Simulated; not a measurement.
# Quasiparticle gap of InSe/InSe (GaSe type bilayer)

How far does one-shot GW move the PBEsol gap of InSe/InSe (GaSe type bilayer)?

Method: PBEsol, then G0W0 on it, plane waves, PAW.

### Step 1. Set-up

The cell holds 8 atoms: 4 In and 4 Se. Its edges and angles: a = 4.090 Å, b = 4.090 Å, c = 54.800 Å, α = 90.0°, β = 90.0°, γ = 120.0°. It derives from In1Se1. Regions: layer 1 (InSe), 4 atoms (2 In and 2 Se); layer 2 (InSe), 4 atoms (2 In and 2 Se). Vacuum lies along c.

Coordinates:

```cif
data_structure
_symmetry_space_group_name_H-M 'P 1'
_symmetry_Int_Tables_number 1
_cell_length_a 4.0900
_cell_length_b 4.0900
_cell_length_c 54.8000
_cell_angle_alpha 90.000
_cell_angle_beta 90.000
_cell_angle_gamma 120.000
_cell_volume 793.89
loop_
_atom_site_label
_atom_site_type_symbol
_atom_site_fract_x
_atom_site_fract_y
_atom_site_fract_z
_atom_site_occupancy
In1 In 0.33333 0.66667 0.44854 1
In2 In 0.33333 0.66667 0.39708 1
Se3 Se 0.66667 0.33333 0.47172 1
Se4 Se 0.66667 0.33333 0.37391 1
In5 In 0.00000 0.00000 0.60292 1
In6 In 0.00000 0.00000 0.55146 1
Se7 Se 0.33333 0.66667 0.62609 1
Se8 Se 0.33333 0.66667 0.52828 1
```

The start is a generated structure, not a measured one. At the settings of the band run the largest force is still 0.06 eV/Å. The Coulomb interaction is cut off across the vacuum.

The logs state that the PAW files were generated under PBE.

### Step 2. Relaxation

The structure is relaxed first.

This step: DFT, PBEsol-D3(BJ), plane waves, PAW; PAW set soft_1.

Contents of input.yaml:

```yaml
crystal:
  lattice:
    - [4.09, 0.0, 0.0]
    - [-2.045, 3.5420439015, 0.0]
    - [0.0, 0.0, 54.8]
  atoms:
    - { symbol: In, position: [0.3333333333, 0.6666666667, 0.448540146] }
    - { symbol: In, position: [0.3333333333, 0.6666666667, 0.3970802919] }
    - { symbol: Se, position: [0.6666666667, 0.3333333333, 0.4717153284] }
    - { symbol: Se, position: [0.6666666667, 0.3333333333, 0.3739051095] }
    - { symbol: In, position: [0.0, 0.0, 0.6029197081] }
    - { symbol: In, position: [0.0, 0.0, 0.551459854] }
    - { symbol: Se, position: [0.3333333333, 0.6666666667, 0.6260948905] }
    - { symbol: Se, position: [0.3333333333, 0.6666666667, 0.5282846716] }
  periodic: [true, true, false]
kpoints:
  mp_grid: { grid: [6, 6, 1] }
hamiltonian:
  xc: pbesol
  dispersion: d3bj
  pseudopotentials: { kind: paw, paw: { folder: soft_1 }, xc_functional: pbe }
scf:
  occupations: { method: fermi_dirac, width: 0.02 }
relax:
  f_tol: 0.01
  max_steps: 100
  cell: {}
```

The run is started by

```
$ dft run input.yaml --threads 2 --pin off --max-ram 92160MiB --backend cuda --events-out ev --progress --plain --runs-dir out --devices 1 --max-vram 13GiB
```

Numbers of over 12 decimals in the logs are rounded to 6 here.

The program printed:

```text
GPUs: using 1 of 1 available (devices: 1).
Engine: dft, x86_64-unknown-linux-gnu
Pseudopotentials: kind: paw
Pseudopotential: In, paw, valence charge 13, recommended cutoff 420 eV (normal), soft_1/In.paw
Pseudopotential: Se, paw, valence charge 16, recommended cutoff 420 eV (normal), soft_1/Se.paw
Functional definition: PBEsol
  exchange = pbesol_x
  correlation = pbesol_c
device memory: the entry about to start is reckoned to put 4.2 GiB on a device that reports 39.3 GiB free (of which the cap on the GPU budget leaves the run 13.0 GiB)
GPU FFT provider: cuFFT
GPU libraries: cuBLAS 13.8.2, cuFFT 12.4.0, cuSOLVER 12.3.4
Crystal: 8 atoms, lattice volume = 793.885 Å³
Basis set: ecut = 420 eV, 15423 PW (Γ), exchange–correlation on 60×60×750 points (8 copies of the dense FFT grid, shifted against one another)
Bands: 70, of which v1, the nominal top of the filled ones, is band 58 counted from 1 (57 counted from 0)
Symmetry: 6 space group operations
Space group: P3m1 (ITA 156), of the structure as read, at distance tolerance 9.3e-5 Å
k-points: 7 of 36 (time reversal used)
Non-local potential: In, projectors of the file, l = 0: 2, l = 1: 2, l = 2: 2, l = 3: 1
Non-local potential: Se, projectors of the file, l = 0: 2, l = 1: 2, l = 2: 3, l = 3: 1
PAW form: soft (Blöchl's): semilocal exchange-correlation on the pseudo side does not see the compensation charge
PAW frozen core: In, regenerated for the run's functional, and the local potential with it (the file was generated under x = pbe(κ = 0.804, μ = 0.219515), c = pbe(β = 0.066725))
PAW frozen core: Se, regenerated for the run's functional, and the local potential with it (the file was generated under x = pbe(κ = 0.804, μ = 0.219515), c = pbe(β = 0.066725))
PAW one-centre angular grid: In, 590 points (default); XC on 64 Gauss nodes
PAW one-centre angular grid: Se, 590 points (default); XC on 64 Gauss nodes
Initial density: superposition of atomic densities (neutral atoms: chi_scale 0, normalization atom)
Initial wavefunctions: pseudopotential atomic-orbital guess
GPU buffer pool allocated for 337500 grid points (all kernels)
GPU transforms: local potential and band sums: pruned to the plane-wave sphere, on 27×27×375
Functional: x = pbesol(κ = 0.804, μ = 0.123457), c = pbesol(β = 0.046)
SCF iter   1: F=—  HF=-43805.287418 eV  |F-HF|=—  |Δ(HF+E_count)|=         —  Δρ=1.54e-2  dr2=3.61e0  ethr=3.10e-3  ⟨swp⟩=10.7  Hψ=2433  notcnv=0  defer=2
preconditioner: auto → Resta (q_TF=auto, 1.980 Å⁻¹)  ε∞=1.7  [insulator: Δε(μ)=1.029 eV  Ē_g=13.388 eV  σ=0.020 eV  W_gap=1.00  n_scr=124 (ndim 8)  ℏωp=11.5 eV  f_vac=0.682  D(μ)=0.00/eV (n_scr^D=0)  ε∞_Penn≈1.7  vacuum switching on, ρ_ref=1.3e-2 e/Å³]
SCF iter   2: F=—  HF=-43804.489728 eV  |F-HF|=—  |Δ(HF+E_count)|=   7.98e-1  Δρ=7.81e-3  dr2=9.99e-1  ethr=3.10e-3  ⟨swp⟩=4.6  Hψ=915  notcnv=0  defer=50
SCF iter   3: F=—  HF=-43804.365178 eV  |F-HF|=—  |Δ(HF+E_count)|=   1.25e-1  Δρ=4.43e-3  dr2=2.35e-1  ethr=8.62e-4  ⟨swp⟩=3.9  Hψ=837  notcnv=0  defer=48
SCF iter   4: F=—  HF=-43804.339495 eV  |F-HF|=—  |Δ(HF+E_count)|=   2.57e-2  Δρ=1.86e-3  dr2=3.82e-2  ethr=2.03e-4  ⟨swp⟩=3.1  Hψ=775  notcnv=0  defer=48
SCF iter   5: F=—  HF=-43804.342031 eV  |F-HF|=—  |Δ(HF+E_count)|=   2.54e-3  Δρ=8.21e-4  dr2=7.54e-2  ethr=3.30e-5  ⟨swp⟩=4.0  Hψ=752  notcnv=0  defer=48
SCF iter   6: F=—  HF=-43804.335492 eV  |F-HF|=—  |Δ(HF+E_count)|=   6.54e-3  Δρ=2.68e-4  dr2=8.80e-4  ethr=3.30e-5  ⟨swp⟩=2.4  Hψ=559  notcnv=0  defer=50
SCF iter   7: F=—  HF=-43804.335827 eV  |F-HF|=—  |Δ(HF+E_count)|=   3.35e-4  Δρ=2.17e-4  dr2=4.53e-3  ethr=7.59e-7  ⟨swp⟩=2.9  Hψ=1013  notcnv=0  defer=50
SCF iter   8: F=—  HF=-43804.335754 eV  |F-HF|=—  |Δ(HF+E_count)|=   7.32e-5  Δρ=1.22e-4  dr2=1.86e-4  ethr=7.59e-7  ⟨swp⟩=2.4  Hψ=613  notcnv=0  defer=50
SCF iter   9: F=—  HF=-43804.335403 eV  |F-HF|=—  |Δ(HF+E_count)|=   3.51e-4  Δρ=3.35e-5  dr2=1.12e-5  ethr=1.61e-7  ⟨swp⟩=3.1  Hψ=875  notcnv=0  defer=50
SCF iter  10: F=—  HF=-43804.335898 eV  |F-HF|=—  |Δ(HF+E_count)|=   4.95e-4  Δρ=8.67e-6  dr2=3.03e-6  ethr=9.67e-9  ⟨swp⟩=2.9  Hψ=941  notcnv=0  defer=50
SCF iter  11: F=—  HF=-43804.335898 eV  |F-HF|=—  |Δ(HF+E_count)|=   9.32e-8  Δρ=5.11e-6  dr2=1.28e-6  ethr=2.61e-9  ⟨swp⟩=3.0  Hψ=788  notcnv=0  defer=50
SCF iter  12: F=-43804.335898 eV  HF=-43804.335898 eV  |F-HF|=3.57e-8  |Δ(HF+E_count)|=   1.59e-7  Δρ=1.96e-6  dr2=7.05e-8  ethr=8.62e-11  ⟨swp⟩=5.0  Hψ=2232  notcnv=0
SCF 1 converged in 12 iterations: F = -43804.335898 eV  dr2 = 7.05e-8
  greatest PAW one-centre occupation: 1.000 electrons in one spin orbital (limit 2), on the Se atom at site 7 (counted from 0), in its partial waves of l = 2
relax step   1: F+E_penalty+E_count = -43804.33589751 eV  Δ(F+E_penalty+E_count) = +0.000e0 eV  max|allowed force component| = 3.096e-1 eV/Å  Δτ_max = 0.0000 Å  P = -5.889 N/m  Ω = 793.885 Å³  fix = [c, alpha, beta]  reactions: c +0.000 N/m  (12 SCF iters, dr2 threshold 1.00e-7 eV, accepted)
[...]
relax step   2: F+E_penalty+E_count = -43804.47567796 eV  Δ(F+E_penalty+E_count) = -1.398e-1 eV  max|allowed force component| = 3.239e-1 eV/Å  Δτ_max = 0.1912 Å  P = +0.512 N/m  Ω = 748.652 Å³  energy of the carried Pulay correction = +1.272e-3 eV  fix = [c, alpha, beta]  reactions: c +0.000 N/m  (10 SCF iters, dr2 threshold 8.00e-7 eV, accepted)
[...]
relax step   3: F+E_penalty+E_count = -43804.54854695 eV  Δ(F+E_penalty+E_count) = -7.287e-2 eV  max|allowed force component| = 1.830e-1 eV/Å  Δτ_max = 0.1917 Å  P = -0.067 N/m  Ω = 736.595 Å³  energy of the carried Pulay correction = +1.632e-3 eV  fix = [c, alpha, beta]  reactions: c -0.000 N/m  (9 SCF iters, dr2 threshold 8.00e-7 eV, accepted)
[...]
relax step   4: F+E_penalty+E_count = -43804.55314842 eV  Δ(F+E_penalty+E_count) = -4.601e-3 eV  max|allowed force component| = 6.851e-2 eV/Å  Δτ_max = 0.0967 Å  P = -0.419 N/m  Ω = 751.046 Å³  energy of the carried Pulay correction = +1.201e-3 eV  fix = [c, alpha, beta]  reactions: c -0.000 N/m  (9 SCF iters, dr2 threshold 8.00e-7 eV, accepted)
[...]
relax step   5: F+E_penalty+E_count = -43804.55735762 eV  Δ(F+E_penalty+E_count) = -4.209e-3 eV  max|allowed force component| = 1.095e-2 eV/Å  Δτ_max = 0.0685 Å  P = -0.114 N/m  Ω = 743.733 Å³  energy of the carried Pulay correction = +1.418e-3 eV  fix = [c, alpha, beta]  reactions: c -0.000 N/m  (9 SCF iters, dr2 threshold 2.93e-7 eV, accepted)
[...]
relax step   6: F+E_penalty+E_count = -43804.55766120 eV  Δ(F+E_penalty+E_count) = -3.036e-4 eV  max|allowed force component| = 2.977e-3 eV/Å  Δτ_max = 0.0114 Å  P = -0.017 N/m  Ω = 743.156 Å³  energy of the carried Pulay correction = +1.435e-3 eV  fix = [c, alpha, beta]  reactions: c -0.000 N/m  (9 SCF iters, dr2 threshold 7.49e-9 eV, accepted)
[...]
relax step   7: F+E_penalty+E_count = -43804.55630917 eV  Δ(F+E_penalty+E_count) = +1.352e-3 eV  max|allowed force component| = 2.880e-3 eV/Å  Δτ_max = 0.0000 Å  P = -0.021 N/m  Ω = 743.156 Å³  fix = [c, alpha, beta]  reactions: c -0.000 N/m  stress off target by 2.07e-2 N/m on what of the cell is left free  SCF on the basis re-selected at this cell (its energy is not comparable with the rows above)  (9 SCF iters)
basis re-selected at this cell: Δ(F+E_penalty+E_count) = +1.352e-3 eV, ΔP = -0.004 N/m vs the last step (what re-selecting the basis moved, of the pressure what is left beyond the Pulay correction that the steps carried, after the strain that the cell walked since its last selection, with what the two solves' SCF thresholds leave and, on support functions, any second-order correction that the steps lacked; it is no measure of the basis error at this ecutwfc). The dense FFT grid was sized anew with the basis: this SCF ran on 27×27×375 points, the steps before it on 30×30×375, so part of this shift can come from that change (see relax.cell in the input reference). [rest of the remark cut]
SCF converged after 9 iterations
Free energy (F): -43804.556309 eV
Harris-Foulkes:  -43804.556309 eV  (|F-HF|=4.66e-10)
Internal energy: -43804.556309 eV  (E = F + TS)
E sigma→0 (E₀):  -43804.556309 eV
Fermi energy:    -5.037553 eV
--- Per-component energies (eV) ---
  E_band       = -3277.557993
  E_kinetic    = 1320.145653
  E_local      = -767549.161213  (includes V_loc(G=0)·N_el)
  E_nonlocal   = -96.646363
  E_hartree    = 382817.581794
  E_xc         = -904.812081
  E_vxc        = -719.485133  (∫ρ·V_xc dr)
  E_paw        = -24898.024789  (= ΣΔE_a)
  E_vpaw       = -1867.574230  (= ΣTr[D̂ρ^β])
  E_aug_tail   = -0.000910  (compensation charges beyond the density's cutoff)
  E_ewald      = 365503.441791
  E_disp       = -2.057611  (pairwise vdW)
  E_core_change = 4.977421  (= ΣΔE_core)
  E_smearing   = -0.000000  (= −TS)
  E_closure    = -0.000000  (closes the sum)
  Σ components = -43804.556309   (vs F -43804.556309, Δ=0.00e0)
--- Forces (eV/Å), atoms counted from 1 ---
  atom   1  In     0.00000000    -0.00000000    -0.00244504
  atom   2  In    -0.00000000    -0.00000000     0.00082524
  atom   3  Se    -0.00000000    -0.00000000     0.00288043
  atom   4  Se     0.00000000     0.00000000     0.00283123
  atom   5  In    -0.00000000    -0.00000000    -0.00124423
  atom   6  In     0.00000000    -0.00000000     0.00244211
  atom   7  Se     0.00000000     0.00000000    -0.00287614
  atom   8  Se     0.00000000     0.00000000    -0.00241374
  max |Σ_I F_I| component: 1.48e-7 eV/Å
--- 2D stress c σ (N/m, compression-positive) ---
       -0.020707       0.000000      -0.000000
        0.000000      -0.020707       0.000000
       -0.000000       0.000000      -0.000000
  P = ½ c Tr σ = -0.0207 N/m
--- Band table (eV; the first three rows and the last of 7) ---
  k-point 0: bands = [... 54 lower, -6.3407, -6.2690, -6.2690, -5.6994, -4.4682, -3.6735, -3.0620, -2.9438, ... 8 higher]
  k-point 1: bands = [... 54 lower, -6.6505, -6.5259, -6.2196, -5.6429, -3.3846, -3.1226, -2.4537, -2.3440, ... 8 higher]
  k-point 2: bands = [... 54 lower, -7.1688, -6.9996, -6.4937, -6.2923, -3.7210, -3.4768, -3.2798, -3.0240, ... 8 higher]
  k-point 6: bands = [... 54 lower, -7.4942, -7.3386, -7.1524, -6.9216, -3.6496, -3.5263, -2.7707, -2.7267, ... 8 higher]
  ° read free of the cell's end (the report's vacuum.weakly_bound_levels)
--- Relaxed structure (6 steps of the walk, 6 accepted, 1 SCFs on fresh bases) ---
  F+E_penalty+E_count = -43804.55630917 eV   max|allowed force component| = 2.880e-3 eV/Å   (the final SCF, on the basis selected at the relaxed cell)
  cell:  # Å, volume = 743.1556 Å³
    - [3.957166, -9.831689000770242e-18, 0]
    - [-1.978583, 3.427006, 0]
    - [0, 0, 54.8]
  atoms:
    - { symbol: In, position: [0.333333, 0.666667, 0.451293] }
    - { symbol: In, position: [0.333333, 0.666667, 0.401067] }
    - { symbol: Se, position: [0.666667, 0.333333, 0.474873] }
    - { symbol: Se, position: [0.666667, 0.333333, 0.377416] }
    - { symbol: In, position: [-1.8503717076008887e-17, -3.238150488543893e-17, 0.598924] }
    - { symbol: In, position: [-1.8503717076008884e-17, -3.238150488543893e-17, 0.548701] }
    - { symbol: Se, position: [0.333333, 0.666667, 0.622576] }
    - { symbol: Se, position: [0.333333, 0.666667, 0.525151] }
```

It took 31 s on 1 × NVIDIA H100 80GB HBM3 (shared by 6 runs) with 2 threads of AMD EPYC 7R13 (Zen 3), shared host; peak memory 1.1 GiB.

The steps of the relaxation:

```tsv
step	energy less that of the first step (eV)	largest force component (eV/Å)	volume (Å³)
1	0.0000	0.3096	793.89
2	-0.1398	0.3239	748.65
3	-0.2126	0.1830	736.60
4	-0.2173	0.0685	751.05
5	-0.2215	0.0109	743.73
6	-0.2218	0.0030	743.16
7*	-0.2204	0.0029	743.16
```

Relaxation steps marked * repeat the geometry before them on a plane-wave basis chosen anew for their cell, so energy and pressure can jump there.

The run keeps the 6 symmetry operations that it works with, so distortions that break them were not tested.

```tsv
cell as run	before	after	change
a (Å)	4.090	3.957	-3.2 %
b (Å)	4.090	3.957	-3.2 %
```

The atoms that moved most (Å, along periodic axes as changes of fractional coordinates times the final cell, across vacuum about the mean position):

```tsv
atom	dx	dy	dz	length
In5	0.000	0.000	-0.219	0.219
In2	0.000	0.000	0.218	0.218
Se7	0.000	0.000	-0.193	0.193
Se4	0.000	0.000	0.192	0.192
Se3	0.000	0.000	0.173	0.173
Se8	0.000	0.000	-0.172	0.172
In6	0.000	0.000	-0.151	0.151
In1	0.000	0.000	0.151	0.151
```

The program's warnings for this run: band table not solved further.

### Step 3. The PBEsol band structure

Levels along a band path and on the mesh show where this functional puts the band edges.

This step: DFT, PBEsol, plane waves, PAW; PAW set soft_1.

The cell differs from the one that the last finished run ended in (c 54.800 → 50.100 Å).

Contents of input.yaml:

```yaml
crystal:
  lattice:
    - [3.9571660273, 0.0, 0.0]
    - [-1.9785830136, 3.4270063066, 0.0]
    - [0.0, 0.0, 50.1]
  atoms:
    - { symbol: In, position: [0.3333333333, 0.6666666667, 0.4467282312] }
    - { symbol: In, position: [0.3333333333, 0.6666666667, 0.3917902105] }
    - { symbol: Se, position: [0.6666666667, 0.3333333333, 0.4725205434] }
    - { symbol: Se, position: [0.6666666667, 0.3333333333, 0.3659201593] }
    - { symbol: In, position: [0.0, 0.0, 0.6082083365] }
    - { symbol: In, position: [0.0, 0.0, 0.5532742496] }
    - { symbol: Se, position: [0.3333333333, 0.6666666667, 0.6340798407] }
    - { symbol: Se, position: [0.3333333333, 0.6666666667, 0.5275149066] }
  periodic: [true, true, false]
kpoints:
  mp_grid: { grid: [6, 6, 1] }
  band_path:
    path:
      - [0, 0, 0]
      - [0.5, 0, 0]
      - [0.3333333333333, 0.3333333333333, 0]
      - [0, 0, 0]
    npoints: 10
hamiltonian:
  xc: pbesol
  pseudopotentials: { kind: paw, paw: { folder: soft_1 }, xc_functional: pbe }
scf:
  occupations: { method: fermi_dirac, width: 0.02 }
  n_extra_bands: 6
output:
  eigenvalues: true
  forces: true
  stress: true
  write_density: true
  write_potential: true
  elf: true
  volumetric_format: npy
```

The program printed:

```text
[...]
GPUs: using 1 of 1 available (devices: 1).
[...]
GPU FFT provider: cuFFT
GPU libraries: cuBLAS 13.8.2, cuFFT 12.4.0, cuSOLVER 12.3.4
Crystal: 8 atoms, lattice volume = 679.418 Å³
Basis set: ecut = 420 eV, 13463 PW (Γ), exchange–correlation on 54×54×720 points (8 copies of the dense FFT grid, shifted against one another)
Bands: 64, of which v1, the nominal top of the filled ones, is band 58 counted from 1 (57 counted from 0)
Symmetry: 6 space group operations
[...]
k-points: 7 of 36 (time reversal used)
[...]
GPU buffer pool allocated for 262440 grid points (all kernels)
[...]
SCF iter  11: F=-43802.498700 eV  HF=-43802.498700 eV  |F-HF|=4.09e-8  |Δ(HF+E_count)|=   4.24e-8  Δρ=2.33e-6  dr2=7.90e-8  ethr=8.62e-11  ⟨swp⟩=22.0  Hψ=5036  notcnv=0
SCF 1 converged in 11 iterations: F = -43802.498700 eV  dr2 = 7.90e-8
[...]
NSCF: frozen V_eff on 31 k-points
SCF converged after 11 iterations
Free energy (F): -43802.498700 eV
[...]
Internal energy: -43802.498700 eV  (E = F + TS)
E sigma→0 (E₀):  -43802.498700 eV
Fermi energy:    -5.037600 eV
[...]
--- Forces (eV/Å), atoms counted from 1 ---
  atom   1  In    -0.00000000    -0.00000000    -0.03329192
  atom   2  In    -0.00000000    -0.00000000    -0.05280456
  atom   3  Se    -0.00000000    -0.00000000    -0.00130104
  atom   4  Se    -0.00000000    -0.00000000    -0.06287816
  atom   5  In    -0.00000000    -0.00000000     0.05245946
  atom   6  In    -0.00000000    -0.00000000     0.03057682
  atom   7  Se     0.00000000     0.00000000     0.06278919
  atom   8  Se     0.00000000     0.00000000     0.00445149
  max |Σ_I F_I| component: 1.29e-6 eV/Å
--- 2D stress c σ (N/m, compression-positive) ---
        2.421981       0.000000       0.000000
        0.000000       2.421981       0.000000
        0.000000       0.000000       0.000000
  P = ½ c Tr σ = 2.4220 N/m
--- Band table (eV; the first three rows and the last of 7) ---
  k-point 0: bands = [... 54 lower, -6.3408, -6.2690, -6.2690, -5.6995, -4.4682, -3.6735, -3.0620, -2.9439, ... 2 higher]
  k-point 1: bands = [... 54 lower, -6.6505, -6.5259, -6.2196, -5.6430, -3.3847, -3.1227, -2.4537, -2.3441, ... 2 higher]
  k-point 2: bands = [... 54 lower, -7.1688, -6.9996, -6.4937, -6.2923, -3.7211, -3.4769, -3.2799, -3.0241, ... 2 higher]
  k-point 6: bands = [... 54 lower, -7.4943, -7.3386, -7.1525, -6.9216, -3.6495, -3.5264, -2.7707, -2.7268, ... 2 higher]
```

The job ended after 16 s (1 × NVIDIA H100 80GB HBM3 (shared by 6 runs) with 2 threads; peak memory 1.3 GiB; 15 s of CPU time).

This step gave:

```yaml
filled_bands: 58
gap: 1.125 eV
valence_top_at: k = (0.067, 0.067, 0.000)
conduction_bottom_at: Γ
least_direct_gap: 1.231 eV
cell_height: 50.10 Å
thickness_between_outer_atoms: 13.43 Å
ionisation_potential_top_face: 5.599 eV
electron_affinity_top_face: 4.475 eV
```

Over mesh and path the gap is 1.125 eV, from k = (0.067, 0.067, 0.000) to k = Γ. The least direct gap found is 1.231 eV, at k = Γ. On the 6×6×1 mesh alone the same run gives 1.175 eV, so that mesh misses an edge of PBEsol: 1.175 − 1.125 = +0.050 eV.

The electronic bands at the labelled points (eV, zero at the top of the highest nominally filled band):

```tsv
point	band 55	band 56	band 57	band 58	band 59	band 60	band 61	band 62
Γ	-0.75	-0.68	-0.68	-0.11	1.12	1.92	2.53	2.65
halfway	-1.33	-1.18	-0.62	-0.32	2.31	2.43	2.57	2.81
M	-1.80	-1.62	-1.43	-1.29	1.61	1.71	2.12	2.31
halfway	-1.98	-1.78	-1.36	-1.28	2.08	2.20	2.48	2.71
K	-1.90	-1.75	-1.56	-1.33	1.94	2.07	2.82	2.87
halfway	-1.75	-1.67	-0.60	-0.43	2.68	2.85	2.92	3.00
Γ	-0.75	-0.68	-0.68	-0.11	1.12	1.92	2.53	2.65
```

ELF in the ca plane at fractional y = 0.667, with atoms of In and Se within 0.2 Å of it. It is the smooth field of the valence electrons, not physical close to the nuclei.

Ten even steps from '0' (0.00) to '9' (0.85), each cell a mean:
```
00000000000000024677776421111112467775200233
00000000000000124678876421000012577886300011
00000000000000023577776422111122467775101234
00000000000000001345653222344322235542015788
00000000000000000112322223355332222220159988
00000000000000000001222001354210022100289844
00000000000000000001121000254200012100399721
00000000000000000001222002354310122100289855
00000000000000000122322223355332222320158998
00000000000000002356653222344322245652014777
```
Columns run along c (16.0 Å, from fractional 0.22 to 0.54 of the cell), rows up along a (4.0 Å). Atoms in or near the plane, at fractional coordinates: In at (0.45, 0.33), In at (0.39, 0.33), Se at (0.53, 0.33).

Valence density in the ca plane at fractional y = 0.667, with atoms of In and Se within 0.2 Å of it. It is the smooth field of the valence electrons, not physical close to the nuclei.

Values in e/Å³, 6 rows by 16 columns, each cell a mean:
```
 0  0  0  0  0  0  0  0  0  0  0  0  0  0  0  0
 0  0  0  0  0  0  0  0  0  0  0  0  0  0  0  0
 0  0  0  0  0  0  0  0  1  0  0  1  0  0  0  1
 0  0  0  0  0  0  0  0  6  2  1  7  1  0  0 17
 0  0  0  0  0  0  0  0  4  2  1  5  1  0  0  9
 0  0  0  0  0  0  0  0  0  0  0  0  0  0  0  0
```
Columns run along c (16.0 Å, from fractional 0.22 to 0.54 of the cell), rows up along a (4.0 Å). Atoms in or near the plane, at fractional coordinates: In at (0.45, 0.33), In at (0.39, 0.33), Se at (0.53, 0.33).

(Part 1 of 2 ends here.)

[Paths, hosts, dates, memory and timing lines, banners, echoed tables and standing remarks are left out of the program output.]

[Logs are printed without paths, hosts, clocks, repeated set-up lines and the standing remarks that a program may print on its own settings, such as how far it seeks lower states.]

[Runs of the session that timed out or met a known fault of the program may be left out.]

[Cells called generated may have been cut or substituted from an entry of the Crystallography Open Database or the Materials Project.]

[Hosts, paths, dates, database ids (printed as entryN), source tags and the programs' standing remarks are cut or masked in the printed files.]
